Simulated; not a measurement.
**SiTe2 monolayer (2H): from the cell to its phonons**

Aim: the vibrations of SiTe2 monolayer (2H), their spectra, and whether the structure is stable.

Program: an electronic-structure code. Level of theory: DFT PBEsol, scalar-relativistic, plane waves, PAW. Results are calculated unless marked as measured.

## Step 1: The structure

The cell holds 3 atoms: 1 Si and 2 Te. Cell: a = 3.680 Å, b = 3.680 Å, c = 20.000 Å, α = 90.0°, β = 90.0°, γ = 120.0°. Vacuum lies along c.

## Step 2: Bringing the structure to rest

The cell and atoms are relaxed, since residual forces and stress would shift the frequencies.

The program solves this slab on a cell height of its own, 31.0 Å, in place of the one typed.

input.yaml reads:

```yaml
crystal:
  lattice:
    - [3.68, 0.0, 0.0]
    - [-1.84, 3.18697, 0.0]
    - [0.0, 0.0, 20.0]
  atoms:
    - { symbol: Si, position: [0.333333, 0.666667, 0.5] }
    - { symbol: Te, position: [0.666667, 0.333333, 0.59] }
    - { symbol: Te, position: [0.666667, 0.333333, 0.41] }
  periodic: [true, true, false]
kpoints:
  mp_grid: { grid: [15, 15, 1] }
hamiltonian:
  xc: pbesol
scf:
  occupations: { method: gaussian, width: 0.1 }
output:
  forces: true
  stress: true
  eigenvalues: true
  write_density: true
  write_potential: true
  elf: true
  volumetric_format: npy
relax:
  adjacent_minimum: "off"
  f_tol: 0.005
  max_steps: 80
  cell: { stress_2d_tol: 0.02 }
```

On the command line:

```bash
$ dft run input.yaml --threads 4 --pin off --max-ram 14336MiB --backend cpu --events-out ev --progress --plain --runs-dir out
```

Numbers of over 12 decimals in the logs are rounded to 6 here.

Log:

```text
Warning: crystal.periodic: the lattice vector that does not repeat stood 0.000° off the slab's normal, 20.000 Å along it as the deck builds it. The run solves the slab on a vector along the normal, 31.000 Å long, with every atom where it was (on the deck's vector they left 16.40 Å outside them, and the widest stretch free of ions among them is 1.80 Å). A fractional position that the run reports is one of the run's ce [...]
Warning: the atoms were moved onto the symmetric positions of the space group found under crystal.symmetry.tolerance 1.0e-5 (fractional; no operation is sought that the atoms, as they stand in a round, miss by more than twice it, and no atom is moved by as much as it), and the run uses the moved positions. Before a round's move an operation carried an atom to 4.91e-6 Å from where it should land, the largest such dist [...]
crystal.periodic: the lattice vector that does not repeat stood 0.000° off the slab's normal, 20.000 Å along it as the deck builds it. The run solves the slab on a vector along the normal, 31.000 Å long, with every atom where it was (on the deck's vector they left 16.40 Å outside them, and the widest stretch free of ions among them is 1.80 Å). A fractional position that the run reports is one of the run's cell, which [...]
Engine: dft, x86_64-unknown-linux-gnu
Pseudopotentials: kind: paw
Pseudopotential: Si, paw, valence charge 4, recommended cutoff 420 eV (normal), Si.paw
Pseudopotential: Te, paw, valence charge 16, recommended cutoff 420 eV (normal), Te.paw
Functional definition: PBEsol
  exchange = pbesol_x
  correlation = pbesol_c
Crystal: 3 atoms, lattice volume = 363.570 Å³
Basis set: ecut = 420 eV, 7087 PW (Γ), exchange–correlation on 50×50×432 points (8 copies of the dense FFT grid, shifted against one another)
Bands: 22, of which v1, the nominal top of the filled ones, is band 18 counted from 1 (17 counted from 0)
Symmetry: 12 space group operations
Space group: P-6m2 (ITA 187), of the structure as read, at distance tolerance 7.1e-5 Å
k-points: 27 of 225 (time reversal used)
Non-local potential: Si, projectors of the file, l = 0: 2, l = 1: 2, l = 2: 2
Non-local potential: Te, projectors of the file, l = 0: 2, l = 1: 2, l = 2: 2, l = 3: 2
PAW form: soft (Blöchl's): semilocal exchange-correlation on the pseudo side does not see the compensation charge
PAW frozen core: Si, regenerated for the run's functional, and the local potential with it (the file was generated under x = pbe(κ = 0.804, μ = 0.219515), c = pbe(β = 0.066725))
PAW frozen core: Te, regenerated for the run's functional, and the local potential with it (the file was generated under x = pbe(κ = 0.804, μ = 0.219515), c = pbe(β = 0.066725))
PAW one-centre angular grid: Si, 110 points (default); XC on 64 Gauss nodes
PAW one-centre angular grid: Te, 590 points (default); XC on 64 Gauss nodes
Initial density: superposition of atomic densities (neutral atoms: chi_scale 0, normalization atom), corrected by the library's trained network
Initial wavefunctions: pseudopotential atomic-orbital guess
Functional: x = pbesol(κ = 0.804, μ = 0.123457), c = pbesol(β = 0.046)
SCF iter   1: F=—  HF=-14423.595053 eV  |F-HF|=—  |Δ(HF+E_count)|=         —  Δρ=1.35e-3  dr2=8.66e-3  ethr=1.77e-3  ⟨swp⟩=13.5  Hψ=4491  notcnv=0
preconditioner: auto → LDOS  [metal: Δε(μ)=0.054 eV  Ē_g=7.943 eV  σ=0.100 eV  W_gap=0.28  n_scr=18 (ndim 8)  ℏωp=7.8 eV  f_vac=0.742  D(μ)=3.37/eV (n_scr^D=12)  β→1.0]
SCF iter   2: F=—  HF=-14423.593901 eV  |F-HF|=—  |Δ(HF+E_count)|=   1.15e-3  Δρ=3.45e-4  dr2=4.70e-4  ethr=2.41e-5  ⟨swp⟩=3.4  Hψ=1635  notcnv=0  defer=6
SCF iter   3: F=—  HF=-14423.594037 eV  |F-HF|=—  |Δ(HF+E_count)|=   1.36e-4  Δρ=1.20e-4  dr2=1.23e-4  ethr=1.30e-6  ⟨swp⟩=2.9  Hψ=1209  notcnv=0  defer=6
SCF iter   4: F=—  HF=-14423.594027 eV  |F-HF|=—  |Δ(HF+E_count)|=   1.05e-5  Δρ=5.69e-5  dr2=1.43e-5  ethr=3.41e-7  ⟨swp⟩=3.0  Hψ=1315  notcnv=0  defer=6
SCF iter   5: F=—  HF=-14423.594058 eV  |F-HF|=—  |Δ(HF+E_count)|=   3.09e-5  Δρ=1.70e-5  dr2=3.08e-6  ethr=3.96e-8  ⟨swp⟩=3.0  Hψ=1285  notcnv=0  defer=6
SCF iter   6: F=—  HF=-14423.594058 eV  |F-HF|=—  |Δ(HF+E_count)|=   3.14e-7  Δρ=8.31e-6  dr2=2.67e-7  ethr=8.54e-9  ⟨swp⟩=3.8  Hψ=1473  notcnv=0  defer=6
SCF iter   7: F=-14423.594058 eV  HF=-14423.594058 eV  |F-HF|=1.14e-8  |Δ(HF+E_count)|=   2.43e-8  Δρ=2.25e-6  dr2=5.40e-8  ethr=2.78e-10  ⟨swp⟩=20.0  Hψ=6277  notcnv=0
SCF 1 converged in 7 iterations: F = -14423.594058 eV  dr2 = 5.40e-8
  greatest PAW one-centre occupation: 0.998 electrons in one spin orbital (limit 2), on the Te atom at site 1 (counted from 0), in its partial waves of l = 2
relax step   1: F+E_penalty+E_count = -14423.59405800 eV  Δ(F+E_penalty+E_count) = +0.000e0 eV  max|allowed force component| = 1.923e-1 eV/Å  Δτ_max = 0.0000 Å  P = -2.538 N/m  Ω = 363.570 Å³  fix = [c, alpha, beta]  reactions: c -0.000 N/m  (7 SCF iters, dr2 threshold 1.00e-7 eV, accepted)
Crystal: 3 atoms, lattice volume = 336.344 Å³
Basis set: ecut = 420 eV, 6517 PW (Γ), exchange–correlation on 50×50×432 points (8 copies of the dense FFT grid, shifted against one another)
Initial density: handed on by an earlier stage of this run
Initial wavefunctions: those handed on with the density
iter 1 solved again at ethr=1.23e-4 eV; its pass at ethr=3.10e-3 eV (dr2=4.42e-2 eV) is discarded
SCF iter   1: F=—  HF=-14423.718217 eV  |F-HF|=—  |Δ(HF+E_count)|=         —  Δρ=2.41e-3  dr2=4.58e-2  ethr=1.23e-4  ⟨swp⟩=3.0  Hψ=5139  notcnv=0
preconditioner: auto → LDOS  [metal: Δε(μ)=0.077 eV  Ē_g=7.993 eV  σ=0.100 eV  W_gap=0.41  n_scr=18 (ndim 8)  ℏωp=8.1 eV  f_vac=0.732  D(μ)=1.87/eV (n_scr^D=8)  β→1.0]
SCF iter   2: F=—  HF=-14423.714513 eV  |F-HF|=—  |Δ(HF+E_count)|=   3.70e-3  Δρ=1.65e-3  dr2=2.98e-2  ethr=1.23e-4  ⟨swp⟩=2.9  Hψ=1307  notcnv=0
SCF iter   3: F=—  HF=-14423.709042 eV  |F-HF|=—  |Δ(HF+E_count)|=   5.47e-3  Δρ=4.39e-4  dr2=1.03e-3  ethr=8.28e-5  ⟨swp⟩=3.5  Hψ=1392  notcnv=0
SCF iter   4: F=—  HF=-14423.708863 eV  |F-HF|=—  |Δ(HF+E_count)|=   1.79e-4  Δρ=8.82e-5  dr2=3.16e-5  ethr=2.85e-6  ⟨swp⟩=2.9  Hψ=1175  notcnv=0
SCF iter   5: F=—  HF=-14423.708892 eV  |F-HF|=—  |Δ(HF+E_count)|=   2.87e-5  Δρ=2.22e-5  dr2=1.32e-6  ethr=8.78e-8  ⟨swp⟩=3.9  Hψ=1396  notcnv=0
SCF iter   6: F=-14423.708893 eV  HF=-14423.708893 eV  |F-HF|=1.69e-8  |Δ(HF+E_count)|=   1.04e-6  Δρ=5.58e-6  dr2=1.12e-7  ethr=8.33e-10  ⟨swp⟩=20.5  Hψ=6699  notcnv=0
SCF 2 converged in 6 iterations: F = -14423.708893 eV  dr2 = 1.12e-7
[...]
iter 1 solved again at ethr=1.69e-5 eV; its pass at ethr=3.10e-3 eV (dr2=6.08e-3 eV) is discarded
SCF iter   1: F=—  HF=-14423.723291 eV  |F-HF|=—  |Δ(HF+E_count)|=         —  Δρ=5.63e-4  dr2=6.39e-3  ethr=1.69e-5  ⟨swp⟩=3.2  Hψ=4633  notcnv=0
preconditioner: auto → LDOS  [insulator: Δε(μ)=0.103 eV  Ē_g=8.130 eV  σ=0.100 eV  W_gap=0.53  n_scr=18 (ndim 8)  ℏωp=8.2 eV  f_vac=0.735  D(μ)=1.44/eV (n_scr^D=8)  ε∞_Penn≈2.0  β→1.0]
SCF iter   2: F=—  HF=-14423.722773 eV  |F-HF|=—  |Δ(HF+E_count)|=   5.18e-4  Δρ=4.04e-4  dr2=4.17e-3  ethr=1.69e-5  ⟨swp⟩=3.0  Hψ=1000  notcnv=0
SCF iter   3: F=—  HF=-14423.722178 eV  |F-HF|=—  |Δ(HF+E_count)|=   5.95e-4  Δρ=8.95e-5  dr2=8.16e-5  ethr=1.16e-5  ⟨swp⟩=3.1  Hψ=963  notcnv=0
SCF iter   4: F=—  HF=-14423.722198 eV  |F-HF|=—  |Δ(HF+E_count)|=   2.03e-5  Δρ=1.75e-5  dr2=7.29e-7  ethr=2.27e-7  ⟨swp⟩=3.4  Hψ=1177  notcnv=0
iter 5 did not close the SCF: its close was put off until two iterations running show no level that it waits for move by more than its bar (scf_convergence_deferred on its scf_iter line)
SCF iter   5: F=-14423.722199 eV  HF=-14423.722199 eV  |F-HF|=3.44e-8  |Δ(HF+E_count)|=   1.36e-6  Δρ=3.31e-6  dr2=2.83e-8  ethr=8.33e-10  ⟨swp⟩=21.0  Hψ=6854  notcnv=0
SCF iter   6: F=-14423.722199 eV  HF=-14423.722199 eV  |F-HF|=6.38e-9  |Δ(HF+E_count)|=   3.84e-8  Δρ=6.36e-7  dr2=8.36e-10  ethr=7.86e-11  ⟨swp⟩=10.0  Hψ=4609  notcnv=0
SCF 3 converged in 6 iterations: F = -14423.722199 eV  dr2 = 8.36e-10
relax step   3: F+E_penalty+E_count = -14423.72219938 eV  Δ(F+E_penalty+E_count) = -1.331e-2 eV  max|allowed force component| = 5.861e-2 eV/Å  Δτ_max = 0.0071 Å  P = +0.073 N/m  Ω = 327.621 Å³  energy of the carried Pulay correction = +1.510e-3 eV  fix = [c, alpha, beta]  reactions: c +0.000 N/m  (6 SCF iters, dr2 threshold 3.00e-7 eV, accepted)
[...]
relax step   4: F+E_penalty+E_count = -14423.72263057 eV  Δ(F+E_penalty+E_count) = -4.312e-4 eV  max|allowed force component| = 2.424e-2 eV/Å  Δτ_max = 0.0155 Å  P = -0.005 N/m  Ω = 329.391 Å³  energy of the carried Pulay correction = +1.432e-3 eV  fix = [c, alpha, beta]  reactions: c -0.000 N/m  (5 SCF iters, dr2 threshold 2.15e-7 eV, accepted)
[...]
relax step   5: F+E_penalty+E_count = -14423.72277561 eV  Δ(F+E_penalty+E_count) = -1.450e-4 eV  max|allowed force component| = 4.696e-3 eV/Å  Δτ_max = 0.0042 Å  P = -0.013 N/m  Ω = 329.030 Å³  energy of the carried Pulay correction = +1.447e-3 eV  fix = [c, alpha, beta]  reactions: c -0.000 N/m  (5 SCF iters, dr2 threshold 3.67e-8 eV, accepted)
Basis set: ecut = 420 eV, 6409 PW (Γ), exchange–correlation on 48×48×432 points (8 copies of the dense FFT grid, shifted against one another)
Initial wavefunctions: pseudopotential atomic-orbital guess (no wavefunctions were taken with the density)
iter 1 solved again at ethr=8.89e-7 eV; its pass at ethr=3.10e-3 eV (dr2=3.20e-4 eV) is discarded
SCF iter   1: F=—  HF=-14423.721547 eV  |F-HF|=—  |Δ(HF+E_count)|=         —  Δρ=4.17e-5  dr2=8.21e-7  ethr=8.89e-7  ⟨swp⟩=5.4  Hψ=6835  notcnv=0
eigensolver tolerance schedule: the retry pair's looser diagonalisation over-reported the residual by 389.01 of it (diagonalisation noise at 0.13 of the residual, at the tolerance the schedule requests for it); recorded, not acted on — ethr = c·dr2/N_el stays at c = 1.0e-1
preconditioner: auto → LDOS  [metal: Δε(μ)=0.075 eV  Ē_g=8.141 eV  σ=0.100 eV  W_gap=0.40  n_scr=18 (ndim 8)  ℏωp=8.2 eV  f_vac=0.736  D(μ)=1.82/eV (n_scr^D=8)  β→1.0]
SCF iter   2: F=—  HF=-14423.721577 eV  |F-HF|=—  |Δ(HF+E_count)|=   2.97e-5  Δρ=1.04e-5  dr2=2.92e-7  ethr=2.28e-9  ⟨swp⟩=4.5  Hψ=1744  notcnv=0
SCF iter   3: F=—  HF=-14423.721577 eV  |F-HF|=—  |Δ(HF+E_count)|=   2.61e-7  Δρ=2.14e-6  dr2=1.34e-8  ethr=8.11e-10  ⟨swp⟩=2.4  Hψ=1156  notcnv=0
SCF iter   4: F=—  HF=-14423.721577 eV  |F-HF|=—  |Δ(HF+E_count)|=   1.83e-8  Δρ=3.79e-7  dr2=7.09e-10  ethr=3.72e-11  ⟨swp⟩=3.4  Hψ=1417  notcnv=0
SCF iter   5: F=—  HF=-14423.721577 eV  |F-HF|=—  |Δ(HF+E_count)|=   1.58e-9  Δρ=9.67e-8  dr2=4.48e-11  ethr=1.97e-12  ⟨swp⟩=3.7  Hψ=1337  notcnv=0
SCF iter   6: F=-14423.721577 eV  HF=-14423.721577 eV  |F-HF|=8.73e-11  |Δ(HF+E_count)|=  9.90e-10  Δρ=2.18e-8  dr2=1.23e-12  ethr=1.00e-12  ⟨swp⟩=13.3  Hψ=4883  notcnv=0
SCF 6 converged in 6 iterations: F = -14423.721577 eV  dr2 = 1.23e-12
relax step   6: F+E_penalty+E_count = -14423.72157692 eV  Δ(F+E_penalty+E_count) = +1.199e-3 eV  max|allowed force component| = 4.892e-3 eV/Å  Δτ_max = 0.0000 Å  P = -0.020 N/m  Ω = 329.030 Å³  fix = [c, alpha, beta]  reactions: c -0.000 N/m  stress off target by 1.99e-2 N/m on what of the cell is left free  SCF on the basis re-selected at this cell (its energy is not comparable with the rows above)  (6 SCF iters)
basis re-selected at this cell: Δ(F+E_penalty+E_count) = +1.199e-3 eV, ΔP = -0.007 N/m vs the last step (what re-selecting the basis moved, of the pressure what is left beyond the Pulay correction that the steps carried, after the strain that the cell walked since its last selection, with what the two solves' SCF thresholds leave and, on support functions, any second-order correction that the steps lacked; it is no measure of the basis error at this ecutwfc). The dense FFT grid was sized anew with the basis: this SCF ran on 24×24×216 points, the steps before it on 25×25×216, so part of this shift can come from that change (see relax.cell in the input reference). [rest of the remark cut]
SCF converged after 6 iterations
Free energy (F): -14423.721577 eV
Harris-Foulkes:  -14423.721577 eV  (|F-HF|=8.73e-11)
Internal energy: -14423.712460 eV  (E = F + TS)
E sigma→0 (E₀):  -14423.717018 eV
Entropy (-TS):   -0.009117 eV (-3.039 meV/atom)
Fermi energy:    -4.723915 eV
--- Per-component energies (eV) ---
  E_band       = -991.617982
  E_kinetic    = 401.901168
  E_local      = -64345.785750  (includes V_loc(G=0)·N_el)
  E_nonlocal   = -590.082458
  E_hartree    = 32280.090041
  E_xc         = -301.892880
  E_vxc        = -255.651283  (∫ρ·V_xc dr)
  E_paw        = -9667.553043  (= ΣΔE_a)
  E_vpaw       = -762.179231  (= ΣTr[D̂ρ^β])
  E_aug_tail   = -0.000378  (compensation charges beyond the density's cutoff)
  E_ewald      = 27798.829650
  E_core_change = 0.781191  (= ΣΔE_core)
  E_smearing   = -0.009117  (= −TS)
  E_closure    = -0.000000  (closes the sum)
  Σ components = -14423.721577   (vs F -14423.721577, Δ=0.00e0)
--- Forces (eV/Å), atoms counted from 1 ---
  atom   1  Si    -0.00000000     0.00000000    -0.00000000
  atom   2  Te     0.00000000    -0.00000000     0.00489215
  atom   3  Te     0.00000000    -0.00000000    -0.00489215
  max |Σ_I F_I| component: 2.92e-16 eV/Å
--- 2D stress c σ (N/m, compression-positive) ---
       -0.019948      -0.000000       0.000000
       -0.000000      -0.019948       0.000000
        0.000000       0.000000      -0.000000
  P = ½ c Tr σ = -0.0199 N/m
--- Band table (eV; the first three rows and the last of 27) ---
  k-point 0: bands = [... 14 lower, -4.0057, -4.0057, -3.5482, -2.8422, -2.8422, -1.0013, -1.0013, -0.7270]
  k-point 1: bands = [... 14 lower, -4.8147, -4.1931, -3.4137, -3.2445, -2.9702, -1.2440 (-1.2440°), -0.8345, -0.6047]
  k-point 2: bands = [... 14 lower, -6.1055, -4.6235, -4.6113, -3.2970, -3.1011, -1.7752, -0.5152, -0.3769]
  k-point 26: bands = [... 14 lower, -9.4583, -8.2760, -8.2630, -5.3944, -5.2756, -4.0314, -1.2539, 0.5857]
  ° read free of the cell's end (the report's vacuum.weakly_bound_levels)
--- Relaxed structure (5 steps of the walk, 5 accepted, 1 SCFs on fresh bases) ---
  F+E_penalty+E_count = -14423.72157692 eV   max|allowed force component| = 4.892e-3 eV/Å   (the final SCF, on the basis selected at the relaxed cell)
  cell:  # Å, volume = 329.0296 Å³
    - [3.500832, 0, 0]
    - [-1.750416, 3.031810, 0]
    - [0, 0, 31.0]
  atoms:
    - { symbol: Si, position: [0.333333, 0.666667, 0.322581] }
    - { symbol: Te, position: [0.666667, 0.333333, 0.384125] }
    - { symbol: Te, position: [0.666667, 0.333333, 0.261036] }
```

The job ended after 21 s (4 threads of Intel Xeon 6975P-C (Granite Rapids), shared host; peak memory 0.8 GiB; 79 s of CPU time).

The steps of the relaxation:

```tsv
step	energy less that of the first step (eV)	largest force component (eV/Å)	volume (Å³)
1	0.0000	0.1923	363.57
2	-0.1148	0.2028	336.34
3	-0.1281	0.0586	327.62
4	-0.1286	0.0242	329.39
5	-0.1287	0.0047	329.03
6*	-0.1275	0.0049	329.03
```

Relaxation steps marked * repeat the geometry before them on a plane-wave basis chosen anew for their cell, so energy and pressure can jump there.

Forces are held to the 12 operations that the run works with; a distortion that breaks them can't arise in this run.

```tsv
cell as run	before	after	change
a (Å)	3.680	3.501	-4.9 %
b (Å)	3.680	3.501	-4.9 %
```

The atoms that moved most (Å, along periodic axes as changes of fractional coordinates times the final cell, across vacuum about the mean position):

```tsv
atom	dx	dy	dz	length
Te3	0.000	0.000	-0.108	0.108
Te2	0.000	0.000	0.108	0.108
```

Final coordinates:

```cif
data_structure
_symmetry_space_group_name_H-M 'P 1'
_symmetry_Int_Tables_number 1
_cell_length_a 3.5008
_cell_length_b 3.5008
_cell_length_c 31.0000
_cell_angle_alpha 90.000
_cell_angle_beta 90.000
_cell_angle_gamma 120.000
_cell_volume 329.03
loop_
_atom_site_label
_atom_site_type_symbol
_atom_site_fract_x
_atom_site_fract_y
_atom_site_fract_z
_atom_site_occupancy
Si1 Si 0.33333 0.66667 0.32258 1
Te2 Te 0.66667 0.33333 0.38413 1
Te3 Te 0.66667 0.33333 0.26104 1
```

This step gave:

* gap on the k-mesh: 0 eV
* area per atom: 3.538 Å²

Electrostatic potential energy in the ac plane at fractional y = 0.333, with atoms of Te within 0.2 Å of it. With pseudopotentials it is smooth inside the atoms' cores, unlike the true potential.

Values in eV, 24 rows by 14 columns, each cell a mean:
```
  0   0   0   0   0   0   0   0   0   0   0   0   0   0
  0   0   0   0   0   0   0   0   0   0   0   0   0   0
  0   0   0   0   0   0   0   0   0   0   0   0   0   0
  0   0   0   0   0   0   0   0   0   0   0   0   0   0
  0   0   0   0   0   0   0   0   0   0   0   0   0   0
  0   0   0   0   0   0   0   0   0   0   0   0   0   0
  0   0   0   0   0   0   0   0   0   0   0   0   0   0
  0   0   0   0   0   0   0   0   0   0   0   0   0   0
  0   0   0   0   0   0   0   0   0   0   0   0   0   0
  0   0   0   0   0   0   0   0   0   0   0   0   0   0
  0   0   0   0   0   0   0   0   0   0   0   0   0   0
  0   0   0   0   0   0   0   0   0   0   0   0   0   0
  0   0   0   0   0   0   0   0   0   0   0   0   0   0
 -1  -1   0  -1  -1  -1  -2  -4  -5  -6  -5  -4  -3  -2
 -8  -4  -3  -3  -6 -13 -19 -10  -5  -4  -5  -8 -16 -17
 -6  -5  -5  -5  -6  -7 -10 -12 -11 -10 -10 -11 -11  -8
 -6  -8  -8  -8  -7  -6  -5  -6  -7  -7  -7  -6  -5  -5
 -8  -4  -3  -3  -6 -14 -19 -10  -5  -4  -4  -8 -16 -18
 -3  -2  -1  -1  -2  -4  -8 -10 -10 -10 -10 -10  -9  -6
  0   0   0   0   0   0   0   0   0   0   0   0   0   0
  0   0   0   0   0   0   0   0   0   0   0   0   0   0
  0   0   0   0   0   0   0   0   0   0   0   0   0   0
  0   0   0   0   0   0   0   0   0   0   0   0   0   0
  0   0   0   0   0   0   0   0   0   0   0   0   0   0
```
Columns run along a (3.5 Å; values clipped at the 3rd and 97th percentile), rows up along c (31.0 Å). Atoms in or near the plane, at fractional coordinates: Te at (0.67, 0.38), Te at (0.67, 0.26).

Valence density in the ac plane at fractional y = 0.333, with atoms of Te within 0.2 Å of it. It is the smooth field of the valence electrons, not physical close to the nuclei.

Ten steps, logarithmic in the rise over the least value, from '_' (0 e/Å³) to '@' (10 e/Å³), each cell a mean:
```
____________________________
____________________________
____________________________
____________________________
____________________________
____________________________
____________________________
____________________________
____________________________
____________________________
____________________________
____________________________
____________________________
__________......::::::::....
::::....::--==##@@@@@@%%**==
::::::::::::--==++**++==----
::::::::::::::::::::::::::::
::::..::::--==##@@@@@@%%**==
....__....::::--++++++==--::
____________________________
____________________________
____________________________
____________________________
____________________________
```
Columns run along a (3.5 Å), rows up along c (31.0 Å). Atoms in or near the plane, at fractional coordinates: Te at (0.67, 0.38), Te at (0.67, 0.26).

(Continued in part 2 of 3.)

[Logs are printed without paths, hosts, clocks, repeated set-up lines and the standing remarks that a program may print on its own settings, such as how far it seeks lower states.]

[Hosts, paths, dates, database ids (printed as entryN), source tags and the programs' standing remarks are cut or masked in the printed files.]
